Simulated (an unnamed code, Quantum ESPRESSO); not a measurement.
# Work-function anisotropy of Ta, part 6 of 7

Which face of Ta holds its electrons most tightly, and does packing explain the order?

Quantum ESPRESSO 7.5; plane-wave DFT, PBE, GBRV ultrasoft pseudopotentials; geometry and cross-check by the unnamed code with PAW datasets.

So far. Step 11 (Electrostatic potential of (100)): On (100) the work function under LDA lies +0.25 eV from PBE's. Step 12 (Geometry from the unnamed code of (111)): The relaxation lowers the energy by 69 meV an atom. Held were the atoms numbered 3, 4, 5, 6 and 7; the forces quoted are those on the free ones.

### 13. Self-consistent run of (111), PBE

Level of this step: plane-wave DFT, PBE, GBRV ultrasoft pseudopotentials (Quantum ESPRESSO 7.5).

Contents of 111.pbe.in:

```
&control
  prefix = '111.pbe'
  outdir = './out'
  pseudo_dir = './pseudo'
  calculation = 'scf'
  tprnfor = .true.
/
&system
  ibrav = 0
  nat = 9
  ntyp = 1
  ecutwfc = 40
  ecutrho = 200
  occupations = 'smearing'
  smearing = 'mv'
  degauss = 0.02
/
&electrons
  conv_thr = 1e-07
  mixing_beta = 0.4
  electron_maxstep = 120
  mixing_mode = 'local-TF'
/
ATOMIC_SPECIES
  Ta  180.9479  ta_pbe_v1.uspp.F.UPF
CELL_PARAMETERS angstrom
  4.68104689147392 0.00000000002887 0.00000000000000
  2.34052344571196 4.05390552433702 0.00000000000000
  0.00000000000000 0.00000000000000 23.64411756410000
ATOMIC_POSITIONS crystal
  Ta  0.333333333333 0.333333333333 0.349717983133
  Ta  0.666666666667 0.666666666667 0.383664758782
  Ta  0.000000000000 0.000000000000 0.419175271100
  Ta  0.333333333333 0.333333333333 0.459587635600
  Ta  0.666666666667 0.666666666667 0.500000000000
  Ta  0.000000000000 0.000000000000 0.540412364400
  Ta  0.333333333333 0.333333333333 0.580824728900
  Ta  0.666666666667 0.666666666667 0.616335210780
  Ta  -0.000000000000 0.000000000000 0.650281961498
K_POINTS automatic
  6 6 1 0 0 0
```

On the command line:

```console
OMP_NUM_THREADS=1 mpirun -n 4 pw.x -nk 2 -in 111.pbe.in > 111.pbe.out
```

The log of the run:

```text
[banner, memory and clock lines left out]
Program PWSCF v.7.5 starts

          URL

     Message from routine setup:
     using ibrav=0 with symmetry is DISCOURAGED, use correct ibrav instead

     bravais-lattice index     =            0
     lattice parameter (alat)  =       8.8459  a.u.
     unit-cell volume          =    3027.8637 (a.u.)^3
     number of atoms/cell      =            9
     number of atomic types    =            1
     number of electrons       =       117.00
     number of Kohn-Sham states=           71
     kinetic-energy cutoff     =      40.0000  Ry
     charge density cutoff     =     200.0000  Ry
     scf convergence threshold =      1.0E-07
     mixing beta               =       0.4000
     number of iterations used =            8  local-TF  mixing
     Exchange-correlation= SLA  PW   PBE  PBE
                           (   1   4   3   4   0   0   0)

     celldm(1)=   8.845897  celldm(2)=   0.000000  celldm(3)=   0.000000
     celldm(4)=   0.000000  celldm(5)=   0.000000  celldm(6)=   0.000000

     crystal axes: (cart. coord. in units of alat)
               a(1) = (   1.000000   0.000000   0.000000 )
               a(2) = (   0.500000   0.866025   0.000000 )
               a(3) = (   0.000000   0.000000   5.051032 )

     reciprocal axes: (cart. coord. in units 2 pi/alat)
               b(1) = (  1.000000 -0.577350  0.000000 )
               b(2) = ( -0.000000  1.154701  0.000000 )
               b(3) = (  0.000000  0.000000  0.197979 )

     PseudoPot. # 1 for Ta read from file:
     ./pseudo/ta_pbe_v1.uspp.F.UPF
     Pseudo is Ultrasoft + core correction, Zval = 13.0
     Generated by new atomic code, or converted to UPF format
     Using radial grid of  921 points,  7 beta functions with:
                l(1) =   0
                l(2) =   0
                l(3) =   1
                l(4) =   1
                l(5) =   2
                l(6) =   2
                l(7) =   3
     Q(r) pseudized with  6 coefficients,  rinner =    1.300   1.300   1.300
                                                       1.300   1.300   1.300
                                                       1.300

     atomic species   valence    mass     pseudopotential
     Ta               13.00   180.94790     Ta( 1.00)

     12 Sym. Ops., with inversion, found ( 6 have fractional translation)

   Cartesian axes

     site n.     atom                  positions (alat units)
         1        Ta     tau(   1) = (   0.5000000   0.2886751   1.7664367  )
         2        Ta     tau(   2) = (   1.0000000   0.5773503   1.9379030  )
         3        Ta     tau(   3) = (   0.0000000   0.0000000   2.1172677  )
         4        Ta     tau(   4) = (   0.5000000   0.2886751   2.3213918  )
         5        Ta     tau(   5) = (   1.0000000   0.5773503   2.5255160  )
         6        Ta     tau(   6) = (   0.0000000   0.0000000   2.7296401  )
         7        Ta     tau(   7) = (   0.5000000   0.2886751   2.9337643  )
         8        Ta     tau(   8) = (   1.0000000   0.5773503   3.1131289  )
         9        Ta     tau(   9) = (   0.0000000   0.0000000   3.2845950  )

     number of k points=     7  Marzari-Vanderbilt smearing, width (Ry)=  0.0200
                       cart. coord. in units 2pi/alat
        k(    1) = (   0.0000000   0.0000000   0.0000000), wk =   0.0555556
        k(    2) = (  -0.0000000   0.1924501   0.0000000), wk =   0.3333333
        k(    3) = (  -0.0000000   0.3849002   0.0000000), wk =   0.3333333
        k(    4) = (   0.0000000  -0.5773503   0.0000000), wk =   0.1666667
        k(    5) = (   0.1666667   0.2886751   0.0000000), wk =   0.3333333
        k(    6) = (   0.1666667  -0.6735753   0.0000000), wk =   0.6666667
        k(    7) = (   0.3333333  -0.5773503   0.0000000), wk =   0.1111111

     Dense  grid:   144609 G-vectors     FFT dimensions: (  45,  45, 216)

     Smooth grid:   103469 G-vectors     FFT dimensions: (  36,  36, 180)

     Initial potential from superposition of free atoms

     starting charge     116.9900, renormalised to     117.0000

     negative rho (up, down):  8.477E-01 0.000E+00
     Starting wfcs are  117 randomized atomic wfcs

     Self-consistent Calculation

     iteration #  1     ecut=    40.00 Ry     beta= 0.40
     Davidson diagonalization with overlap
     ethr =  1.00E-02,  avg # of iterations =  2.0

     negative rho (up, down):  8.553E-01 0.000E+00

     total energy              =   -1276.62940412 Ry
     estimated scf accuracy    <       6.26416556 Ry

     iteration #  2     ecut=    40.00 Ry     beta= 0.40
     Davidson diagonalization with overlap
     ethr =  5.35E-03,  avg # of iterations =  1.0

     negative rho (up, down):  8.724E-01 0.000E+00

     total energy              =   -1276.24464812 Ry
     estimated scf accuracy    <       2.90528750 Ry

     iteration #  3     ecut=    40.00 Ry     beta= 0.40
     Davidson diagonalization with overlap
     ethr =  2.48E-03,  avg # of iterations =  2.3

     negative rho (up, down):  8.696E-01 0.000E+00

     total energy              =   -1276.35538713 Ry
     estimated scf accuracy    <       0.58527944 Ry

     iteration #  4     ecut=    40.00 Ry     beta= 0.40
     Davidson diagonalization with overlap
     ethr =  5.00E-04,  avg # of iterations =  2.0

     negative rho (up, down):  8.752E-01 0.000E+00

     total energy              =   -1276.49270654 Ry
     estimated scf accuracy    <       2.30053959 Ry

     iteration #  5     ecut=    40.00 Ry     beta= 0.40
     Davidson diagonalization with overlap
     ethr =  5.00E-04,  avg # of iterations =  1.0

     negative rho (up, down):  8.778E-01 0.000E+00

     total energy              =   -1276.43386305 Ry
     estimated scf accuracy    <       1.36614925 Ry

     iteration #  6     ecut=    40.00 Ry     beta= 0.40
     Davidson diagonalization with overlap
     ethr =  5.00E-04,  avg # of iterations =  1.1

     negative rho (up, down):  8.816E-01 0.000E+00

     total energy              =   -1276.42037465 Ry
     estimated scf accuracy    <       0.35361328 Ry

     iteration #  7     ecut=    40.00 Ry     beta= 0.40
     Davidson diagonalization with overlap
     ethr =  3.02E-04,  avg # of iterations =  5.6

     negative rho (up, down):  8.827E-01 0.000E+00

     total energy              =   -1276.43004321 Ry
     estimated scf accuracy    <       0.02626508 Ry

     iteration #  8     ecut=    40.00 Ry     beta= 0.40
     Davidson diagonalization with overlap
     ethr =  2.24E-05,  avg # of iterations =  9.7

[...]
ethr =  3.84E-09,  avg # of iterations =  5.1

     negative rho (up, down):  8.816E-01 0.000E+00

     total energy              =   -1276.42425566 Ry
     estimated scf accuracy    <       0.00001390 Ry

     iteration # 19     ecut=    40.00 Ry     beta= 0.40
     Davidson diagonalization with overlap
     ethr =  3.84E-09,  avg # of iterations =  2.9

     negative rho (up, down):  8.817E-01 0.000E+00

     total energy              =   -1276.42425639 Ry
     estimated scf accuracy    <       0.00000041 Ry

     iteration # 20     ecut=    40.00 Ry     beta= 0.40
     Davidson diagonalization with overlap
     ethr =  3.48E-10,  avg # of iterations =  5.0

     negative rho (up, down):  8.817E-01 0.000E+00

     total energy              =   -1276.42425632 Ry
     estimated scf accuracy    <       0.00000124 Ry

     iteration # 21     ecut=    40.00 Ry     beta= 0.40
     Davidson diagonalization with overlap
     ethr =  3.48E-10,  avg # of iterations =  5.0

     negative rho (up, down):  8.817E-01 0.000E+00

     total energy              =   -1276.42425651 Ry
     estimated scf accuracy    <       0.00000048 Ry

     iteration # 22     ecut=    40.00 Ry     beta= 0.40
     Davidson diagonalization with overlap
     ethr =  3.48E-10,  avg # of iterations =  3.9

     negative rho (up, down):  8.817E-01 0.000E+00

     End of self-consistent calculation

          k = 0.0000 0.0000 0.0000 ( 12911 PWs)   bands (ev):

   -63.1434 -63.1431 -62.9060 -62.9014 -62.6581 -62.6545 -62.5251 -62.4805
   -62.4204 -29.9722 -29.9348 -29.7523 -29.7523 -29.7478 -29.7478 -29.6169
   -29.6169 -29.5831 -29.5831 -29.5622 -29.4427 -29.4202 -29.3197 -29.3197
   -29.2578 -29.1063 -29.1063 -28.9197 -28.9197 -28.8171 -28.8171 -28.8019
   -28.7536 -28.6766 -28.6353 -28.6353  -3.0002  -1.5895   0.4623   0.8625
     0.8625   1.8121   1.8121   2.3812   2.5253   2.6966   2.9464   2.9464
     3.0010   3.0010   3.1492   3.1492   3.6155   3.6955   3.6955   3.8254
     3.8254   4.2887   4.4759   4.4759   4.5882   4.9899   4.9899   5.8518
     6.1604   7.0319   7.0319   7.0911   7.0911   7.6152   7.6522

          k =-0.0000 0.1925 0.0000 ( 12897 PWs)   bands (ev):

   -63.1422 -63.1419 -62.9038 -62.8998 -62.6607 -62.6570 -62.5197 -62.4816
   -62.4262 -29.9893 -29.9534 -29.8309 -29.8098 -29.7860 -29.7702 -29.6127
   -29.5756 -29.5625 -29.5310 -29.4945 -29.4467 -29.4393 -29.2978 -29.2708
   -29.2237 -29.0788 -29.0549 -28.9517 -28.9156 -28.8758 -28.8179 -28.8030
   -28.7455 -28.6751 -28.6661 -28.6353  -2.6054  -1.2736   0.5075   1.0811
     1.0892   1.5601   1.8587   1.9882   1.9927   2.3316   2.7313   2.7900
     2.9093   3.0520   3.2404   3.3742   3.6038   3.8214   3.9568   4.0572
     4.1709   4.3854   4.5189   4.6589   4.7536   4.9832   5.4341   5.9608
     6.2210   6.7257   6.7313   6.8127   6.9626   7.5747   7.7400

          k =-0.0000 0.3849 0.0000 ( 12928 PWs)   bands (ev):

   -63.1397 -63.1395 -62.8989 -62.8964 -62.6660 -62.6622 -62.5058 -62.4843
   -62.4406 -30.0294 -29.9909 -29.9251 -29.8889 -29.7603 -29.7488 -29.6543
   -29.5629 -29.5611 -29.4748 -29.4737 -29.4649 -29.3550 -29.2459 -29.1952
   -29.1403 -29.0602 -29.0259 -29.0177 -28.9436 -28.9094 -28.8468 -28.8242
   -28.7318 -28.6807 -28.6617 -28.6351  -1.5339  -0.4531   0.5843   0.8134
     1.2544   1.4562   1.5596   1.7155   1.7840   2.4698   2.6669   2.8491
     2.9412   3.0043   3.0641   3.3047   3.4802   3.7902   4.0781   4.1363
     4.1817   4.4241   4.5237   4.7493   5.0622   5.2149   5.3783   5.9556
     6.1823   6.4895   6.5360   6.5746   6.9082   7.2312   7.3086

          k = 0.0000-0.5774 0.0000 ( 12948 PWs)   bands (ev):

   -63.1385 -63.1384 -62.8961 -62.8948 -62.6688 -62.6649 -62.4938 -62.4879
   -62.4506 -30.0507 -30.0054 -29.9614 -29.9198 -29.7404 -29.7302 -29.6296
   -29.5639 -29.5453 -29.4968 -29.4627 -29.4562 -29.3559 -29.2198 -29.2110
   -29.1525 -29.0575 -28.9977 -28.9804 -28.9307 -28.9119 -28.9084 -28.8318
   -28.7269 -28.6831 -28.6405 -28.6350  -0.1119  -0.0815   0.1510   0.4465
     0.6599   1.2901   1.5751   1.9942   2.4829   2.5057   2.6810   2.8785
     3.0817   3.1630   3.2319   3.3602   3.4255   3.6030   3.6281   3.7590
     3.8353   4.1002   4.2349   4.4894   4.9775   5.3307   5.3960   5.8080
     6.1966   6.4541   6.7381   6.7490   6.8914   7.3243   7.4152

          k = 0.1667 0.2887 0.0000 ( 12903 PWs)   bands (ev):

   -63.1403 -63.1401 -62.9002 -62.8972 -62.6647 -62.6609 -62.5100 -62.4834
   -62.4365 -30.0197 -29.9915 -29.8540 -29.8474 -29.8055 -29.7793 -29.6713
   -29.5880 -29.5674 -29.4841 -29.4472 -29.4259 -29.4058 -29.2219 -29.2118
   -29.1828 -29.0469 -29.0465 -28.9902 -28.9379 -28.9261 -28.8441 -28.7916
   -28.7305 -28.6765 -28.6656 -28.6495  -1.8792  -0.6938   0.6270   1.1929
     1.2555   1.4211   1.4516   1.5370   1.7658   2.3108   2.6388   2.7371
     3.0297   3.1752   3.2366   3.3785   3.7499   3.7924   4.0858   4.2376
     4.3217   4.3302   4.5986   4.6793   4.9658   5.0779   5.6951   5.9764
     6.0312   6.4265   6.5273   6.5309   6.8453   7.1710   7.4187

          k = 0.1667-0.6736 0.0000 ( 12964 PWs)   bands (ev):

   -63.1386 -63.1384 -62.8961 -62.8947 -62.6688 -62.6649 -62.4953 -62.4861
   -62.4509 -30.0490 -30.0246 -29.8914 -29.8815 -29.7551 -29.7240 -29.6979
   -29.6004 -29.5957 -29.5128 -29.4550 -29.4334 -29.3354 -29.2541 -29.1738
   -29.1120 -29.0700 -29.0127 -28.9689 -28.9366 -28.9199 -28.8660 -28.8400
   -28.7340 -28.6649 -28.6505 -28.6464  -0.6850   0.1725   0.5047   0.5305
     0.7526   1.3465   1.4873   1.7289   1.9395   2.5229   2.7887   2.9249
     3.0514   3.2651   3.4510   3.4727   3.7010   3.7191   3.7953   3.9263
     4.0664   4.1978   4.5627   4.6405   4.9074   5.0155   5.2266   5.6850
     5.9576   6.0433   6.2760   6.5367   6.7335   7.0970   7.4280

          k = 0.3333-0.5774 0.0000 ( 13017 PWs)   bands (ev):

   -63.1380 -63.1379 -62.8943 -62.8942 -62.6702 -62.6663 -62.4872 -62.4871
   -62.4589 -30.0490 -30.0489 -29.8454 -29.8452 -29.7570 -29.7113 -29.6859
   -29.6161 -29.6043 -29.6043 -29.4998 -29.4998 -29.2525 -29.2202 -29.2202
   -29.1313 -28.9666 -28.9666 -28.9550 -28.9549 -28.9225 -28.9108 -28.8001
   -28.8001 -28.6503 -28.6503 -28.6383   0.1200   0.1200   0.1580   0.8633
     0.8633   1.2030   1.2670   1.6979   1.6980   2.6519   2.6520   3.0870
     3.3270   3.3270   3.4965   3.7720   3.7720   3.8035   4.0371   4.1592
     4.1592   4.3258   4.4757   4.4757   4.6321   4.6322   4.7214   5.6730
     5.7086   6.1013   6.1014   6.2436   6.2437   7.0241   7.0242

     the Fermi energy is     4.4914 ev

!    total energy              =   -1276.42425660 Ry
     estimated scf accuracy    <       0.00000004 Ry
     smearing contrib. (-TS)   =       0.00301413 Ry
     internal energy E=F+TS    =   -1276.42727073 Ry

     The total energy is F=E-TS. E is the sum of the following terms:
     one-electron contribution =   -8172.41108134 Ry
     hartree contribution      =    4083.44098399 Ry
     xc contribution           =    -380.01773096 Ry
     ewald contribution        =    3192.56055759 Ry

     convergence has been achieved in  22 iterations

     negative rho (up, down):  8.817E-01 0.000E+00

     Forces acting on atoms (cartesian axes, Ry/au):

     atom    1 type  1   force =     0.00000000   -0.00000000    0.00087889
     atom    2 type  1   force =    -0.00000000    0.00000000    0.00140078
     atom    3 type  1   force =     0.00000000    0.00000000   -0.04029347
     atom    4 type  1   force =     0.00000000    0.00000000    0.02800291
     atom    5 type  1   force =     0.00000000    0.00000000    0.00000000
     atom    6 type  1   force =     0.00000000   -0.00000000   -0.02800291
     atom    7 type  1   force =    -0.00000000    0.00000000    0.04029347
     atom    8 type  1   force =     0.00000000   -0.00000000   -0.00140078
     atom    9 type  1   force =     0.00000000    0.00000000   -0.00087889

     Total force =     0.069433     Total SCF correction =     0.000379

     XML data file, charge density, pseudopotentials, collected wavefunctions

```

This step gave:

```
free energy  : -17366.6367 eV
Fermi energy : 4.491 eV
```

### 14. Potential by pp.x of (111)

Contents of 111.pbe.pot.in:

```
&inputpp
  prefix = '111.pbe'
  outdir = './out'
  filplot = '111.pbe.pot.dat'
  plot_num = 11
/
```

On the command line:

```console
OMP_NUM_THREADS=1 mpirun -n 4 pp.x -in 111.pbe.pot.in > 111.pbe.pot.out
```

The log of the run:

```text
[banner, memory and clock lines left out]
Program POST-PROC v.7.5 starts

          URL

     ./out/111.pbe.save/

     IMPORTANT: XC functional enforced from input :
     Exchange-correlation= PBE
                           (   1   4   3   4   0   0   0)
     Any further DFT definition will be discarded
     Please, verify this is what you really want

     negative rho (up, down):  8.817E-01 0.000E+00

     Calling punch_plot, plot_num =  11
     Writing data to file  111.pbe.pot.dat
     Message from routine chdens:
     namelist plot not found or invalid, exiting
```

Read from the output:

```
work function of the upper face                                       : 3.721 eV
slope of the potential above                                          : 5.74e-4 eV/Å
upper vacuum line continued to the top atoms, over the Fermi level    : 3.717 eV
work function of the lower face                                       : 3.721 eV
slope of the potential below                                          : -4.10e-4 eV/Å
lower vacuum line continued to the bottom atoms, over the Fermi level : 3.718 eV
```

Electrostatic potential energy of an electron; zero at the Fermi level. Table of potential energy, planar mean by z:

| z (Å) | potential energy, planar mean (eV) |
| --- | --- |
| 0.0 | 3.72 |
| 0.5 | 3.72 |
| 1.0 | 3.72 |
| 1.5 | 3.72 |
| 2.0 | 3.72 |
| 2.5 | 3.72 |
| 3.0 | 3.72 |
| 3.5 | 3.72 |
| 4.0 | 3.72 |
| 4.5 | 3.71 |
| 5.0 | 3.70 |
| 5.5 | 3.67 |
| 6.0 | 3.56 |
| 6.5 | 3.23 |
| 7.0 | 2.24 |
| 7.5 | -0.404 |
| 8.0 | -2.93 |
| 8.5 | -5.66 |
| 9.0 | -6.63 |
| 9.5 | -6.29 |
| 10.0 | -5.79 |
| 10.5 | -5.76 |
| 11.0 | -5.22 |
| 11.5 | -5.50 |
| 12.0 | -5.24 |
| 12.5 | -5.45 |
| 13.0 | -5.46 |
| 13.5 | -5.84 |
| 14.0 | -6.09 |
| 14.5 | -6.61 |
| 15.0 | -6.19 |
| 15.5 | -3.71 |
| 16.0 | -1.24 |
| 16.5 | 1.67 |
| 17.0 | 3.05 |
| 17.5 | 3.50 |
| 18.0 | 3.65 |
| 18.5 | 3.70 |
| 19.0 | 3.71 |
| 19.5 | 3.72 |
| 20.0 | 3.72 |
| 20.5 | 3.72 |
| 21.0 | 3.72 |
| 21.5 | 3.72 |
| 22.0 | 3.72 |
| 22.5 | 3.72 |
| 23.0 | 3.72 |
| 23.5 | 3.72 |

(Part 6 of 7 ends here.)

[Logs are printed without paths, hosts, clocks, repeated set-up lines and the standing remarks that a program may print on its own settings, such as how far it seeks lower states.]

[Hosts, paths, dates, database ids (printed as entryN), source tags and the programs' standing remarks are cut or masked in the printed files.]

[Maps of the electrostatic potential energy from the unnamed code leave out the sawtooth potential of an applied field or a dipole correction, so their vacuum need not be flat; planar profiles and work functions include it.]
